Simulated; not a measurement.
# Sn wire along [100], 69 atoms a period, H-terminated: bands by functional

What gap, if any, does the Sn wire along [100], 69 atoms a period, H-terminated have, and how does it change with the functional?

Program: an electronic-structure code. Level of theory: DFT PBE, plane waves, PAW; relaxation of a wire's period; PAW set soft_1, in the first sound run; inputs show where later runs differ. Results are calculated unless marked as measured.

This is a report of a sequence of runs, with most program output left out.

### 1. The starting structure

The cell holds 105 atoms: 69 Sn and 36 H. Its edges and angles: a = 28.771 Å, b = 28.771 Å, c = 6.650 Å, α = 90.0°, β = 90.0°, γ = 90.0°. Vacuum lies along a and b. The structure's axis is c.

### 2. Relaxing the period

Band widths follow the bond lengths, so the wire is relaxed first. The atoms and the third cell vector are free; the box across stays fixed as vacuum. A Fermi-Dirac smearing is set since the result may be a metal. The pressure printed is a third of the stress's trace over the whole box, vacuum included; only the stress along the axis is relaxed.

input.yaml reads:

```yaml
crystal:
  lattice:
    - [28.771, 0.0, 0.0]
    - [0.0, 28.771, 0.0]
    - [0.0, 0.0, 6.65]
  atoms:
    - { symbol: Sn, position: [0.15329196, 0.384427478, 0.0] }
    - { symbol: Sn, position: [0.15329196, 0.615562996, 0.0] }
    - { symbol: Sn, position: [0.268859719, 0.268859719, 0.0] }
    - { symbol: Sn, position: [0.268859719, 0.499995237, 0.0] }
    - { symbol: Sn, position: [0.268859719, 0.731130756, 0.0] }
    - { symbol: Sn, position: [0.384427478, 0.15329196, 0.0] }
    - { symbol: Sn, position: [0.384427478, 0.384427478, 0.0] }
    - { symbol: Sn, position: [0.384427478, 0.615562996, 0.0] }
    - { symbol: Sn, position: [0.384427478, 0.846698515, 0.0] }
    - { symbol: Sn, position: [0.499995237, 0.268859719, 0.0] }
    - { symbol: Sn, position: [0.499995237, 0.499995237, 0.0] }
    - { symbol: Sn, position: [0.499995237, 0.731130756, 0.0] }
    - { symbol: Sn, position: [0.615562996, 0.15329196, 0.0] }
    - { symbol: Sn, position: [0.615562996, 0.384427478, 0.0] }
    - { symbol: Sn, position: [0.615562996, 0.615562996, 0.0] }
    - { symbol: Sn, position: [0.615562996, 0.846698515, 0.0] }
    - { symbol: Sn, position: [0.731130756, 0.268859719, 0.0] }
    - { symbol: Sn, position: [0.731130756, 0.499995237, 0.0] }
    - { symbol: Sn, position: [0.731130756, 0.731130756, 0.0] }
    - { symbol: Sn, position: [0.846698515, 0.384427478, 0.0] }
    - { symbol: Sn, position: [0.846698515, 0.615562996, 0.0] }
    - { symbol: H, position: [0.118174551, 0.349310069, 0.151934281] }
    - { symbol: H, position: [0.118174551, 0.580445588, 0.151934281] }
    - { symbol: H, position: [0.23374231, 0.23374231, 0.151934281] }
    - { symbol: H, position: [0.349310069, 0.118174551, 0.151934281] }
    - { symbol: H, position: [0.419544887, 0.881815924, 0.151934281] }
    - { symbol: H, position: [0.580445588, 0.118174551, 0.151934281] }
    - { symbol: H, position: [0.650680405, 0.881815924, 0.151934281] }
    - { symbol: H, position: [0.766248165, 0.766248165, 0.151934281] }
    - { symbol: H, position: [0.881815924, 0.419544887, 0.151934281] }
[... 69 atom lines left out ...]
    - { symbol: H, position: [0.419544887, 0.118174551, 0.848065719] }
    - { symbol: H, position: [0.580445588, 0.881815924, 0.848065719] }
    - { symbol: H, position: [0.650680405, 0.118174551, 0.848065719] }
    - { symbol: H, position: [0.766248165, 0.23374231, 0.848065719] }
    - { symbol: H, position: [0.881815924, 0.349310069, 0.848065719] }
    - { symbol: H, position: [0.881815924, 0.580445588, 0.848065719] }
kpoints:
  mp_grid: { grid: [1, 1, 13] }
scf:
  occupations: { method: fermi_dirac, width: 0.05 }
hamiltonian:
  xc: pbe
  pseudopotentials: { kind: paw, paw: { folder: soft_1 } }
relax:
  cell: { fix: [a, b, alpha, beta, gamma] }
  max_steps: 45
  f_tol: 0.03
```

Command:

```
$ dft run input.yaml --threads 16 --pin off --max-ram 61440MiB --backend cuda --events-out ev --progress --plain --runs-dir out --max-vram 78GiB
```

Elapsed: 79 s, on 1 × NVIDIA GB200 with 16 threads of Arm Neoverse V2, shared host; peak memory 2.4 GiB.

The steps of the relaxation:

| step | energy less that of the first step (eV) | largest force component (eV/Å) | pressure (GPa) | volume (Å³) |
| --- | --- | --- | --- | --- |
| 1 | 0.0000 | 0.1652 | -0.26 | 5504.67 |
| 2 | 0.2633 | 0.7508 | 0.24 | 5478.99 |
| 3 | -0.2591 | 0.0507 | -0.09 | 5498.12 |
| 4 | -0.3280 | 0.0450 | -0.02 | 5507.61 |
| 5 | -0.3812 | 0.0354 | -0.01 | 5510.36 |
| 6 | -0.4413 | 0.0201 | 0.00 | 5505.23 |
| 7 | -0.4506 | 0.1178 | -0.02 | 5503.15 |
| 8 | -0.4593 | 0.0122 | 0.01 | 5503.69 |
| 9 | -0.4593 | 0.0122 | 0.01 | 5503.69 |

Relaxation step 2 was tried and not accepted.

The run keeps the 8 symmetry operations that it works with, so distortions that break them were not tested.

| cell as run | before | after | change |
| --- | --- | --- | --- |
| c (Å) | 6.650 | 6.649 | -0.0 % |

The atoms that moved most (Å, along periodic axes as changes of fractional coordinates times the final cell, across vacuum about the mean position):

| atom | dx | dy | dz | length |
| --- | --- | --- | --- | --- |
| H100 | -0.347 | -0.218 | 0.378 | 0.558 |
| H96 | -0.218 | -0.347 | 0.378 | 0.558 |
| H26 | -0.347 | 0.218 | -0.378 | 0.558 |
| H30 | 0.218 | -0.347 | -0.378 | 0.558 |
| H23 | -0.218 | 0.347 | -0.378 | 0.558 |
| H27 | 0.347 | -0.218 | -0.378 | 0.558 |
| H105 | 0.218 | 0.347 | 0.378 | 0.558 |
| H101 | 0.347 | 0.218 | 0.378 | 0.558 |

Numbers from this step:

| Quantity | Value |
| --- | --- |
| energy at zero smearing | -416231.6791 eV |
| cell length along the wire | 6.649 Å |

The cell's length comes to 6.649 Å with spin left out.

### 3. The perfect wire

This step: DFT PBE, plane waves, PAW; bands of a perfect wire; PAW set soft_1.

At the relaxed period the bands are computed along the axis; those that cross an energy going forward count the channels that a perfect wire would open there.

input.yaml reads:

```yaml
crystal:
  lattice:
    - [28.771, 0.0, 0.0]
    - [0.0, 28.771, 0.0]
    - [0.0, 0.0, 6.6488144979]
  atoms:
    - { symbol: Sn, position: [0.155865719, 0.379265237, 0.02507083] }
    - { symbol: Sn, position: [0.155865719, 0.620734763, 0.97492917] }
    - { symbol: Sn, position: [0.270676384, 0.270676384, 0.992782193] }
    - { symbol: Sn, position: [0.268992832, 0.5, 0.0] }
    - { symbol: Sn, position: [0.270676384, 0.729323616, 0.007217807] }
    - { symbol: Sn, position: [0.379265237, 0.155865719, 0.02507083] }
    - { symbol: Sn, position: [0.38440024, 0.38440024, 0.002652011] }
    - { symbol: Sn, position: [0.38440024, 0.61559976, 0.997347989] }
    - { symbol: Sn, position: [0.379265237, 0.844134281, 0.97492917] }
    - { symbol: Sn, position: [0.5, 0.268992832, 0.0] }
    - { symbol: Sn, position: [0.5, 0.5, 0.0] }
    - { symbol: Sn, position: [0.5, 0.731007168, 0.0] }
    - { symbol: Sn, position: [0.620734763, 0.155865719, 0.97492917] }
    - { symbol: Sn, position: [0.61559976, 0.38440024, 0.997347989] }
    - { symbol: Sn, position: [0.61559976, 0.61559976, 0.002652011] }
    - { symbol: Sn, position: [0.620734763, 0.844134281, 0.02507083] }
    - { symbol: Sn, position: [0.729323616, 0.270676384, 0.007217807] }
    - { symbol: Sn, position: [0.731007168, 0.5, 0.0] }
    - { symbol: Sn, position: [0.729323616, 0.729323616, 0.992782193] }
    - { symbol: Sn, position: [0.844134281, 0.379265237, 0.97492917] }
    - { symbol: Sn, position: [0.844134281, 0.620734763, 0.02507083] }
    - { symbol: H, position: [0.130905693, 0.340386624, 0.192955273] }
    - { symbol: H, position: [0.110585682, 0.592520345, 0.095070565] }
    - { symbol: H, position: [0.235555288, 0.235555288, 0.143130493] }
    - { symbol: H, position: [0.340386624, 0.130905693, 0.192955273] }
    - { symbol: H, position: [0.407479655, 0.889414318, 0.095070565] }
    - { symbol: H, position: [0.592520345, 0.110585682, 0.095070565] }
    - { symbol: H, position: [0.659613376, 0.869094307, 0.192955273] }
    - { symbol: H, position: [0.764444712, 0.764444712, 0.143130493] }
    - { symbol: H, position: [0.889414318, 0.407479655, 0.095070565] }
[... 69 atom lines left out ...]
    - { symbol: H, position: [0.407479655, 0.110585682, 0.904929435] }
    - { symbol: H, position: [0.592520345, 0.889414318, 0.904929435] }
    - { symbol: H, position: [0.659613376, 0.130905693, 0.807044727] }
    - { symbol: H, position: [0.764444712, 0.235555288, 0.856869507] }
    - { symbol: H, position: [0.869094307, 0.340386624, 0.807044727] }
    - { symbol: H, position: [0.889414318, 0.592520345, 0.904929435] }
kpoints:
  mp_grid: { grid: [1, 1, 13] }
  band_path: { path: ["Γ", Z], npoints: 90 }
scf:
  occupations: { method: fermi_dirac, width: 0.05 }
hamiltonian:
  xc: pbe
  pseudopotentials: { kind: paw, paw: { folder: soft_1 } }
output:
  dos: { e_range: [-5, 4] }
  write_potential: true
  write_density: true
  volumetric_format: npy
```

Elapsed: 1.8 min, on 1 × NVIDIA GB200 with 16 threads; peak memory 9.2 GiB; 7.1 min of CPU time.

This step gave:

- energy at zero smearing: -416231.6797 eV
- band gap: 0.5824 eV

The electronic bands at the labelled points (eV, zero at the Fermi level; v1 is the highest filled band, c1 the lowest empty one):

| point | v4 | v3 | v2 | v1 | c1 | c2 | c3 | c4 |
| --- | --- | --- | --- | --- | --- | --- | --- | --- |
| Γ | -0.52 | -0.52 | -0.42 | -0.31 | 0.27 | 1.12 | 1.12 | 1.15 |
| halfway | -0.62 | -0.62 | -0.49 | -0.49 | 0.81 | 0.82 | 0.82 | 0.83 |
| Z | -1.03 | -1.03 | -1.02 | -0.99 | 0.56 | 0.59 | 0.59 | 0.59 |

The gap is 0.582 eV, with spin left out.

The path shows a direct gap of 0.58 eV (valence top at Γ, conduction bottom at Γ).

### 4. Another level of theory, cutoff 500 eV, k-mesh 1×1×10

This step: DFT r2SCAN, plane waves, PAW; bands of a perfect wire at the PBE geometry; PAW set soft_1.

The atoms stay at the PBE geometry and the functional changes. r2SCAN also reads the kinetic-energy density; it often gives larger moments and wider gaps than PBE, at a higher cost. Against the first PBE run of this kind, the cutoff is 500 eV against 420 and the mesh along the wire has 10 points against 13.

Changes to input.yaml since step 3:

```diff
@@ -44,3 +44,3 @@
 kpoints:
-  mp_grid: { grid: [1, 1, 13] }
+  mp_grid: { grid: [1, 1, 10] }
   band_path: { path: ["Γ", Z], npoints: 90 }
@@ -49,8 +49,3 @@
 hamiltonian:
-  xc: pbe
+  xc: r2scan
   pseudopotentials: { kind: paw, paw: { folder: soft_1 } }
-output:
-  dos: { e_range: [-5, 4] }
-  write_potential: true
-  write_density: true
-  volumetric_format: npy
```

Elapsed: 2.6 min, on 1 × NVIDIA GB200 with 16 threads; peak memory 8.5 GiB.

Numbers from this step:

```yaml
band_gap: 0.8504 eV
```

The electronic bands at the labelled points (eV, zero at the Fermi level; v1 is the highest filled band, c1 the lowest empty one):

| point | v4 | v3 | v2 | v1 | c1 | c2 | c3 | c4 |
| --- | --- | --- | --- | --- | --- | --- | --- | --- |
| Γ | -0.64 | -0.64 | -0.57 | -0.44 | 0.41 | 1.20 | 1.20 | 1.25 |
| halfway | -0.77 | -0.75 | -0.63 | -0.63 | 0.92 | 0.93 | 0.93 | 0.93 |
| Z | -1.21 | -1.21 | -1.20 | -1.16 | 0.66 | 0.69 | 0.69 | 0.69 |

The gap is 0.850 eV, against 0.582 eV under PBE at the relaxed period.

### 5. Outcome

```
cell length, PBE : 6.649 Å
gap, PBE         : 0.582 eV
gap, r2SCAN      : 0.850 eV
```

Under PBE the cell's length is 6.65 Å, and a gap of 0.58 eV makes it a semiconductor. At the relaxed period the wire is gapped under every functional, from 0.58 eV (PBE) to 0.85 eV (r2SCAN). Weak screening in one dimension makes quasiparticle gaps larger than the semilocal gaps, as a rule.

[Logs are printed without paths, hosts, clocks, repeated set-up lines and the standing remarks that a program may print on its own settings, such as how far it seeks lower states.]

[Hosts, paths, dates, database ids (printed as entryN), source tags and the programs' standing remarks are cut or masked in the printed files.]
